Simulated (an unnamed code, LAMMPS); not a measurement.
# Site preference of C in place of Si in amorphous Si (128 atoms), part 2 of 3

At which site of amorphous Si (128 atoms) does C in place of Si cost least, and what about the site decides it?

unnamed code; Kohn-Sham DFT, PBE, PAW (set soft_2), plane waves.

The cell: 128 Si. The quench rate of 50 K/ps is orders of magnitude faster than experiment. The starting topology of bonds comes from the classical model. Sampling is at Γ alone, for a cell whose shortest periodic width is 14 Å.

So far. Step 2 (Single point at the start): The r.m.s. force at the start is 0.54 eV/Å. Step 3 (Relaxation): The relaxation converged after 29 steps, 14.5 eV below its start, with a largest force component of 0.039 eV/Å.

## Step 4: Single point at the relaxed geometry

One more single point at the end of the walk gives the fuller output and checks the residual forces.

Input file input.yaml:

```yaml
crystal:
  lattice:
    - [13.705, 0.0, 0.0]
    - [0.0, 13.705, 0.0]
    - [0.0, 0.0, 13.705]
  atoms:
    - { symbol: Si, position: [0.66107, 0.09088, 0.83922] }
    - { symbol: Si, position: [0.30813, 0.34331, 0.878] }
    - { symbol: Si, position: [0.93943, 0.68722, 0.55581] }
    - { symbol: Si, position: [0.68299, 0.59194, 0.53972] }
    - { symbol: Si, position: [0.92387, 0.64945, 0.84316] }
    - { symbol: Si, position: [0.19977, 0.74564, 0.77056] }
    [... 116 atom lines left out ...]
    - { symbol: Si, position: [0.07427, 0.17485, 0.52459] }
    - { symbol: Si, position: [0.83182, 0.24503, 0.36632] }
    - { symbol: Si, position: [0.47884, 0.97577, 0.02986] }
    - { symbol: Si, position: [0.331, 0.19563, 0.11492] }
    - { symbol: Si, position: [0.68231, 0.57604, 0.27211] }
    - { symbol: Si, position: [0.23956, 0.5667, 0.27145] }
kpoints:
  mp_grid: { grid: [1, 1, 1] }
hamiltonian:
  xc: pbe
scf:
  occupations: { method: gaussian, width: 0.05 }
output:
  forces: true
  stress: true
  populations: true
  dos:
    method: { smearing: { sigma: 0.15 } }
    de: 0.1
    projected: { site_lists: { Si: [Si] } }
  eigenvalues: true
  write_density: true
  write_potential: true
  volumetric_format: npy
```

Command:

```bash
> dft run input.yaml --threads 4 --pin off --max-ram 8192MiB --backend cpu --events-out ev --progress --plain --runs-dir out
```

Numbers of over 12 decimals in the logs are rounded to 6 here.

The program printed:

```text
[...]
Crystal: 128 atoms, lattice volume = 2574.169 Å³
Basis set: ecut = 420 eV, 50301 PW (Γ), exchange–correlation on 192×192×192 points (8 copies of the dense FFT grid, shifted against one another)
Bands: 384, of which v1, the nominal top of the filled ones, is band 256 counted from 1 (255 counted from 0)
Symmetry: 1 space group operations
[...]
k-points: 1
[...]
SCF iter   1: F=—  HF=-81347.458447 eV  |F-HF|=—  |Δ(HF+E_count)|=         —  Δρ=3.53e-3  dr2=9.33e-1  ethr=1.77e-3  ⟨swp⟩=6.0  Hψ=1789  notcnv=0  defer=60
[...]
SCF iter   9: F=-81347.327259 eV  HF=-81347.327259 eV  |F-HF|=5.78e-9  |Δ(HF+E_count)|=   1.79e-7  Δρ=4.98e-7  dr2=1.79e-8  ethr=1.95e-11  ⟨swp⟩=21.0  Hψ=3526  notcnv=0
SCF 1 converged in 9 iterations: F = -81347.327259 eV  dr2 = 1.79e-8
[...]
SCF converged after 9 iterations
Free energy (F): -81347.327259 eV
[...]
Internal energy: -81347.322984 eV  (E = F + TS)
E sigma→0 (E₀):  -81347.325122 eV
Entropy (-TS):   -0.004275 eV (-0.033 meV/atom)
Fermi energy:    6.367258 eV
[...]
--- Forces (eV/Å), atoms counted from 1 ---
  atom   1  Si    -0.00625315    -0.00305038    -0.00030022
  atom   2  Si     0.00495481     0.00156805     0.00707533
  atom   3  Si    -0.00830390     0.01001834     0.00356522
  atom   4  Si    -0.00355921     0.00165158    -0.00159634
  atom   5  Si    -0.00389371    -0.00636352     0.00305890
  atom   6  Si     0.00422024    -0.00030517     0.00240460
  atom   7  Si     0.00072597    -0.00232415    -0.01147975
  atom   8  Si    -0.00331845    -0.00159094     0.00195377
  atom   9  Si    -0.00733078     0.00458556     0.00286091
  atom  10  Si     0.00924291     0.00653779    -0.00280541
  atom  11  Si    -0.00291395    -0.00698849    -0.00707956
  atom  12  Si    -0.00035692    -0.00147139     0.00499951
  atom  13  Si     0.00343536    -0.00091241    -0.01161130
  atom  14  Si    -0.01038283     0.00293911    -0.00579015
[...]
atom 127  Si    -0.00823597     0.00647417     0.01140274
  atom 128  Si    -0.00774559    -0.01236926     0.01026672
  max |Σ_I F_I| component: 1.90e-5 eV/Å
--- Stress (GPa, compression-positive) ---
        1.680143      -0.673289       0.786959
       -0.673289       0.369271       0.689576
        0.786959       0.689576       1.358845
  P = ⅓ Tr σ = 1.1361 GPa (11.361 kbar)
--- Band table (eV) ---
[...]
--- Löwdin populations: 128 sites ---
  site symbol       q [e]
     0     Si      3.9147
     1     Si      3.9363
     2     Si      3.9315
[...]
127     Si      3.9502
  spilling = 0.012064 (of n_electrons = 512.000000)
```

Wall time 42 s (4 threads of Arm Neoverse V2, shared host); peak memory 2.9 GiB; 2.7 min of CPU time.

Numbers from this run:

| Item | Value |
| --- | --- |
| free energy | -81347.3273 eV |
| free energy per atom | -635.5260 eV/atom |
| SCF cycles | 9 |
| pressure | 1.136 GPa |
| r.m.s. force component | 0.00865 eV/Å |
| longest force | 0.04461 eV/Å |
| Fermi energy | 6.367 eV |
| gap (highest filled to lowest empty level) | 0.1606 eV |
| spilling of the projection | 0.01206 |

The mean of these charges, 0.048 e, is only the charge that the projection spills.

Löwdin charges by element and coordination (they lack the spilled electrons, 0.048 e an atom on average):

```csv
element,coordination,atoms,mean charge (e),spread,least,most
Si,all,128,0.0483,0.0317,-0.0619,0.137
Si,3,1,-0.0536,0,-0.0536,-0.0536
Si,4,116,0.0508,0.0299,-0.0619,0.137
Si,5,11,0.0305,0.0305,-0.0277,0.0725
```

States in the cell by windows of 0.5 eV, zero at the Fermi level; the larger projections on atomic orbitals stand beside the total:

```csv
from (eV),to (eV),total,Si p,Si s
-10,-9.5,16.8,5.8,10.9
-9.5,-9,25.2,9.1,15.9
-9,-8.5,19.2,7.3,11.8
-8.5,-8,14.5,6.1,8.3
-8,-7.5,14.6,6.7,7.8
-7.5,-7,13.9,6.6,7.1
-7,-6.5,18.5,9.2,9.2
-6.5,-6,19.0,10.4,8.5
-6,-5.5,18.2,11.0,7.0
-5.5,-5,18.5,12.6,5.7
-5,-4.5,19.6,15.2,4.2
-4.5,-4,26.2,22.3,3.7
-4,-3.5,31.8,28.0,3.5
-3.5,-3,31.0,27.6,3.0
-3,-2.5,34.7,31.4,2.8
-2.5,-2,38.3,34.8,3.0
-2,-1.5,33.4,30.5,2.3
-1.5,-1,28.6,26.0,1.9
-1,-0.5,22.9,20.5,1.7
-0.5,0,11.9,10.0,1.4
0,0.5,9.9,7.1,2.1
0.5,1,19.3,12.5,5.0
1,1.5,30.1,19.2,7.2
1.5,2,36.4,23.3,7.8
2,2.5,37.7,24.1,7.4
2.5,3,42.1,26.8,7.1
```

Between -13 and -10 eV lie 55 more states.

The levels nearest the highest filled one (over half full), pooled over k-points and spins:

```csv
level less the highest filled one (eV),occupation
-0.404,2
-0.351,2
-0.301,2
-0.206,2
-0.123,2
0,1.98
0.161,0.023
0.306,0
0.398,0
0.466,0
0.593,0
0.624,0
```

Electrostatic potential energy in the bc plane at fractional x = 0.051, with atoms of Si within 0.2 Å of it. With pseudopotentials it is smooth inside the atoms' cores, unlike the true potential.

Ten even steps from '0' (-48 eV) to '9' (10 eV), each cell a mean:
```
368874357999999888899999999999999999752
899987778999999888999999999999999998888
899999899999985335899999999998889974225
899999999999861002799999999863247861003
899999997545775335899999999840005885447
999999984000588889999999999874347999999
999999985212689999999999999998888999999
999999998878888999999999999999877899999
999999999998633589988889999999876789999
999998888997200168875689999999988888999
899985224788633589987789999999998778899
468873003799988999999999999999999888874
026887557899999999999999998778999999840
358999999999986568999999986325899999874
887788999999851005899999986224899999998
851026899999861015899999998778999999999
840016899999987778999999999999877789999
986568999999999999889999999998410269999
999999999999999998889999988997300168999
999999999999999999998899887898765789999
999999999754689999975357888899999999999
899999998510278999851015899999999999998
468999998744589988874347999999999999853
037886568988999877888889999999999998610
```
Columns run along b (13.7 Å; values clipped at the 3rd and 97th percentile), rows up along c (13.7 Å). Atoms in or near the plane, at fractional coordinates: Si at (0.82, 0.24), Si at (0.40, 0.85), Si at (0.39, 0.37), Si at (0.77, 0.81), Si at (0.35, 0.60), Si at (0.26, 0.75), Si at (0.94, 0.85), Si at (0.08, 0.32).

Valence density in the bc plane at fractional x = 0.051, with atoms of Si within 0.2 Å of it. It is the smooth field of the valence electrons, not physical close to the nuclei.

Ten even steps from '0' (0.01 e/Å³) to '9' (0.57 e/Å³), each cell a mean:
```
666666665311123455421100000000000013677
643357875210124675310000000000000124799
421135653211245566410000000122333455567
421112344334575224420000012354468885235
421001245667887545310000012453247766566
210001246324764332100000001245665432333
100001246446753111000000000124665321111
000001234567764321111100000012455431000
000011222236765554344432100012467753100
000123444346522576566764211112368974211
322345446655654554445654221111235665543
555566446643333321122222122222223345776
356555555421122221111101124554322234674
687533333222345554311000135666532223455
688643333223564235421000135556542222234
565356533223564346421000123444443322222
453246431111234676421100111223456643222
355543210000012345432111111235533564222
122211000011000123333212233457632564221
000000001233211012344444554445556653211
000000013566532112356577754221223433211
221000124654553223565257532100001223443
554323346765565445787544310000000123665
367665566543334445665421100000000013542
```
Columns run along b (13.7 Å), rows up along c (13.7 Å). Atoms in or near the plane, at fractional coordinates: Si at (0.82, 0.24), Si at (0.40, 0.85), Si at (0.39, 0.37), Si at (0.77, 0.81), Si at (0.35, 0.60), Si at (0.26, 0.75), Si at (0.94, 0.85), Si at (0.08, 0.32).

The highest filled and lowest empty levels differ by 0.161 eV (at Γ alone); a semilocal functional tends to put such gaps too low. In a disordered cell it changes from sample to sample, and tail or defect levels can set it. Löwdin charges run from -0.06 to +0.14 e, about a mean that is the spilled charge alone. Within 0.4 eV of the Fermi level the largest share is Si p (82 % of the projected weight).

## Step 5: C on a site of Si, site Si39

The site has 3 bonded neighbours (Si3) at 2.41 Å on average, by cutoffs that count no bonds between two metal atoms or like ions. The change is made in the relaxed cell and the atoms are relaxed again.

Input file input.yaml:

```yaml
crystal:
  lattice:
    - [13.705, 0.0, 0.0]
    - [0.0, 13.705, 0.0]
    - [0.0, 0.0, 13.705]
  atoms:
    [... atom lines 1 to 35 left out ...]
    - { symbol: Si, position: [0.77678, 0.72986, 0.53675] }
    - { symbol: Si, position: [0.90754, 0.11993, 0.26718] }
    - { symbol: Si, position: [0.89653, 0.60058, 0.00305] }
    - { symbol: C, position: [0.51119, 0.24649, 0.01413] }
    - { symbol: Si, position: [0.16519, 0.5875, 0.55119] }
    - { symbol: Si, position: [0.99034, 0.81673, 0.65127] }
    - { symbol: Si, position: [0.55193, 0.13309, 0.3059] }
    [... atom lines 43 to 128 left out ...]
kpoints:
  mp_grid: { grid: [1, 1, 1] }
hamiltonian:
  xc: pbe
scf:
  occupations: { method: gaussian, width: 0.05 }
output:
  forces: true
  eigenvalues: true
relax:
  f_tol: 0.05
  max_steps: 90
```

The program printed:

```text
[...]
Crystal: 128 atoms, lattice volume = 2574.169 Å³
Basis set: ecut = 420 eV, 50301 PW (Γ), exchange–correlation on 192×192×192 points (8 copies of the dense FFT grid, shifted against one another)
Bands: 384, of which v1, the nominal top of the filled ones, is band 256 counted from 1 (255 counted from 0)
Symmetry: 1 space group operations
[...]
k-points: 1
[...]
SCF iter   1: F=—  HF=-80958.925546 eV  |F-HF|=—  |Δ(HF+E_count)|=         —  Δρ=3.56e-3  dr2=9.58e-1  ethr=1.77e-3  ⟨swp⟩=6.0  Hψ=1789  notcnv=0  defer=57
[...]
SCF iter   6: F=-80958.793759 eV  HF=-80958.793750 eV  |F-HF|=9.03e-6  |Δ(HF+E_count)|=   9.17e-5  Δρ=1.17e-5  dr2=1.29e-5  ethr=1.22e-8  ⟨swp⟩=14.0  Hψ=2490  notcnv=0
SCF 1 converged in 6 iterations: F = -80958.793759 eV  dr2 = 1.29e-5
[...]
relax step   1: F+E_penalty+E_count = -80958.79375896 eV  Δ(F+E_penalty+E_count) = +0.000e0 eV  max|allowed force component| = 2.900e0 eV/Å  Δτ_max = 0.0000 Å  (6 SCF iters, dr2 threshold 6.25e-5 eV, accepted)
[...]
relax step   2: F+E_penalty+E_count = -80959.80562215 eV  Δ(F+E_penalty+E_count) = -1.012e0 eV  max|allowed force component| = 2.568e0 eV/Å  Δτ_max = 0.1949 Å  (6 SCF iters, dr2 threshold 1.00e-4 eV, accepted)
[...]
relax step   3: F+E_penalty+E_count = -80960.66465329 eV  Δ(F+E_penalty+E_count) = -8.590e-1 eV  max|allowed force component| = 1.873e0 eV/Å  Δτ_max = 0.1950 Å  (6 SCF iters, dr2 threshold 1.00e-4 eV, accepted)
relax step   4: F+E_penalty+E_count = -80961.03100706 eV  Δ(F+E_penalty+E_count) = -3.664e-1 eV  max|allowed force component| = 1.165e0 eV/Å  Δτ_max = 0.1949 Å  (6 SCF iters, dr2 threshold 1.00e-4 eV, accepted)
relax step   5: F+E_penalty+E_count = -80961.25181658 eV  Δ(F+E_penalty+E_count) = -2.208e-1 eV  max|allowed force component| = 5.711e-1 eV/Å  Δτ_max = 0.1982 Å  (6 SCF iters, dr2 threshold 1.00e-4 eV, accepted)
relax step   6: F+E_penalty+E_count = -80961.40172018 eV  Δ(F+E_penalty+E_count) = -1.499e-1 eV  max|allowed force component| = 5.689e-1 eV/Å  Δτ_max = 0.1946 Å  (6 SCF iters, dr2 threshold 7.84e-5 eV, accepted)
relax step   7: F+E_penalty+E_count = -80961.58744310 eV  Δ(F+E_penalty+E_count) = -1.857e-1 eV  max|allowed force component| = 4.621e-1 eV/Å  Δτ_max = 0.1976 Å  (6 SCF iters, dr2 threshold 7.78e-5 eV, accepted)
relax step   8: F+E_penalty+E_count = -80961.73738168 eV  Δ(F+E_penalty+E_count) = -1.499e-1 eV  max|allowed force component| = 4.289e-1 eV/Å  Δτ_max = 0.1942 Å  (6 SCF iters, dr2 threshold 1.00e-4 eV, accepted)
relax step   9: F+E_penalty+E_count = -80961.73855546 eV  Δ(F+E_penalty+E_count) = -1.174e-3 eV  max|allowed force component| = 9.391e-1 eV/Å  Δτ_max = 0.1910 Å  (6 SCF iters, dr2 threshold 1.00e-4 eV, accepted)
relax step  10: F+E_penalty+E_count = -80961.83201488 eV  Δ(F+E_penalty+E_count) = -9.346e-2 eV  max|allowed force component| = 2.350e-1 eV/Å  Δτ_max = 0.1158 Å  (6 SCF iters, dr2 threshold 1.00e-4 eV, accepted)
relax step  11: F+E_penalty+E_count = -80961.77103939 eV  Δ(F+E_penalty+E_count) = +6.098e-2 eV  max|allowed force component| = 9.174e-1 eV/Å  Δτ_max = 0.2000 Å  (7 SCF iters, dr2 threshold 3.46e-6 eV, rejected (line search))
relax step  12: F+E_penalty+E_count = -80961.87493589 eV  Δ(F+E_penalty+E_count) = -4.292e-2 eV  max|allowed force component| = 8.606e-2 eV/Å  Δτ_max = 0.0976 Å  (8 SCF iters, accepted)
relax step  13: F+E_penalty+E_count = -80961.89435840 eV  Δ(F+E_penalty+E_count) = -1.942e-2 eV  max|allowed force component| = 7.757e-2 eV/Å  Δτ_max = 0.0976 Å  (7 SCF iters, accepted)
relax step  14: F+E_penalty+E_count = -80961.89885497 eV  Δ(F+E_penalty+E_count) = -4.497e-3 eV  max|allowed force component| = 6.194e-2 eV/Å  Δτ_max = 0.0662 Å  (6 SCF iters, accepted)
[...]
relax step  15: F+E_penalty+E_count = -80961.90179034 eV  Δ(F+E_penalty+E_count) = -2.935e-3 eV  max|allowed force component| = 2.551e-2 eV/Å  Δτ_max = 0.0105 Å  (6 SCF iters, accepted)
SCF converged after 6 iterations
Free energy (F): -80961.901790 eV
[...]
Internal energy: -80961.898999 eV  (E = F + TS)
E sigma→0 (E₀):  -80961.900395 eV
Entropy (-TS):   -0.002791 eV (-0.022 meV/atom)
Fermi energy:    6.337690 eV
[...]
--- Forces (eV/Å), atoms counted from 1 ---
  atom   1  Si    -0.00013780    -0.00243017     0.00495870
  atom   2  Si     0.00194428     0.00572231     0.00047787
  atom   3  Si    -0.00183830     0.00707732    -0.00150821
  atom   4  Si    -0.00127899    -0.00086444    -0.00101320
  atom   5  Si    -0.00140082    -0.00056163    -0.00088092
  atom   6  Si     0.00351209    -0.00048517     0.00292934
  atom   7  Si     0.00073261    -0.00140949    -0.00168591
  atom   8  Si    -0.00154853    -0.00692574    -0.00022840
  atom   9  Si     0.00328835     0.00353875    -0.00098684
  atom  10  Si    -0.00987744    -0.00573868     0.00072277
  atom  11  Si     0.00314083    -0.00572317    -0.00184044
  atom  12  Si     0.00222316     0.00338225    -0.00250615
  atom  13  Si    -0.00376816     0.00442740     0.00053604
  atom  14  Si     0.00051616    -0.00832809     0.00105276
[...]
atom 127  Si    -0.00127594     0.00848520     0.00574492
  atom 128  Si    -0.00297980    -0.00219132    -0.00190265
  max |Σ_I F_I| component: 2.20e-5 eV/Å
--- Band table (eV) ---
[...]
--- Relaxed structure (15 steps of the walk, 14 accepted, 0 SCFs on fresh bases) ---
  F+E_penalty+E_count = -80961.90179034 eV   max|allowed force component| = 2.551e-2 eV/Å
  atoms:
    - { symbol: Si, position: [0.664164, 0.084297, 0.841982] }
    - { symbol: Si, position: [0.305158, 0.346603, 0.879367] }
    - { symbol: Si, position: [0.939414, 0.686094, 0.556775] }
    - { symbol: Si, position: [0.682836, 0.591681, 0.540499] }
[...]
- { symbol: Si, position: [0.242635, 0.568667, 0.270316] }
```

Run time: 6.7 min. Hardware: 4 threads; peak memory 2.9 GiB; 26 min of CPU time.

The relaxation converged after 15 steps, 3.11 eV below its start, with a largest force component of 0.026 eV/Å.

Local excerpt of 13 atoms (numbers count through the whole input) about the C atom, after relaxation; x, y, z are measured from there.

```csv
atom,x,y,z,distance (Å),bonds
C39,0.00,0.00,0.00,0.00,3
Si119,-0.15,1.16,1.34,1.78,3
Si73,0.84,0.05,-1.65,1.85,4
Si60,0.02,-1.63,0.94,1.88,4
Si45,2.30,-2.35,0.38,3.31,4
Si122,-2.33,0.94,2.26,3.38,4
Si78,2.76,1.45,-1.42,3.43,4
Si1,1.09,-2.11,-2.61,3.53,4
Si49,1.48,2.89,1.63,3.64,4
Si96,3.63,-0.52,-0.45,3.69,4
Si125,-1.47,-3.48,0.28,3.79,5
Si42,-0.40,-1.32,3.57,3.83,4
Si54,-0.10,0.39,-3.83,3.85,4
```

The column of bonds counts only the pairs Si-Si within 2.77 Å, Si-C within 2.27 Å; other neighbours, such as metal atoms beside each other in a compound, aren't counted, and periodic images can show an atom twice.

The largest move is 1.04 Å, by C39.

## Step 6: C on a site of Si, site Si29

The site has 5 bonded neighbours (Si5) at 2.45 Å on average. 

Input and log are left out; they have the form of those shown for this kind of step.

The job ended after 11 min (4 threads of Arm Neoverse V2, shared host; peak memory 2.9 GiB; 43 min of CPU time).

The relaxation converged after 25 steps, 3.27 eV below its start, with a largest force component of 0.037 eV/Å.

A closer look about the C atom, after relaxation: 10 atoms, nearest first, numbered in the order of the input, with positions taken from that point.

```csv
atom,x,y,z,distance (Å),bonds
C29,0.00,0.00,0.00,0.00,4
Si3,-0.19,1.83,-0.47,1.90,4
Si63,-0.95,-0.25,1.63,1.90,4
Si40,1.92,-0.38,-0.04,1.96,4
Si35,-0.68,-0.70,-1.71,1.97,4
Si13,1.09,2.04,-2.38,3.32,4
Si81,1.92,-2.72,0.45,3.36,4
Si36,-2.43,2.43,-0.75,3.51,4
Si22,-0.67,-2.30,2.67,3.59,4
Si67,1.03,-2.06,-2.79,3.62,4
```

The column of bonds counts only the pairs Si-Si within 2.73 Å, Si-C within 2.28 Å; other neighbours, such as metal atoms beside each other in a compound, aren't counted, and periodic images can show an atom twice.

The largest move is 1.40 Å, by Si40.

## Step 7: C on a site of Si, site Si36

The site has 4 bonded neighbours (Si4) at 2.32 Å on average. 

Input and log are left out; they have the form of those shown for this kind of step.

Wall time 2.7 min (4 threads of Arm Neoverse V2, shared host); peak memory 2.9 GiB; 10 min of CPU time.

The relaxation converged after 6 steps, 2.58 eV below its start, with a largest force component of 0.036 eV/Å.

A closer look about the C atom, after relaxation: 10 atoms, nearest first, numbered in the order of the input, with positions taken from that point.

```csv
atom,x,y,z,distance (Å),bonds
C36,0.00,0.00,0.00,0.00,4
Si4,-1.10,-1.57,-0.08,1.92,4
Si3,1.87,-0.50,0.17,1.95,4
Si12,-0.43,0.81,1.72,1.95,4
Si107,0.15,1.49,-1.27,1.97,4
Si112,1.05,2.66,1.79,3.37,4
Si41,2.81,1.17,1.47,3.38,4
Si23,-0.93,-2.78,1.99,3.54,4
Si9,-2.68,1.39,1.86,3.55,4
Si13,3.07,-0.19,-1.81,3.57,4
```

The column of bonds counts only the pairs Si-Si within 2.77 Å, Si-C within 2.28 Å; other neighbours, such as metal atoms beside each other in a compound, aren't counted, and periodic images can show an atom twice.

The largest move is 0.45 Å, by Si107.

(Part 2 of 3 ends here.)

[Logs are printed without paths, hosts, clocks, repeated set-up lines and the standing remarks that a program may print on its own settings, such as how far it seeks lower states.]

[Hosts, paths, dates, database ids (printed as entryN), source tags and the programs' standing remarks are cut or masked in the printed files.]
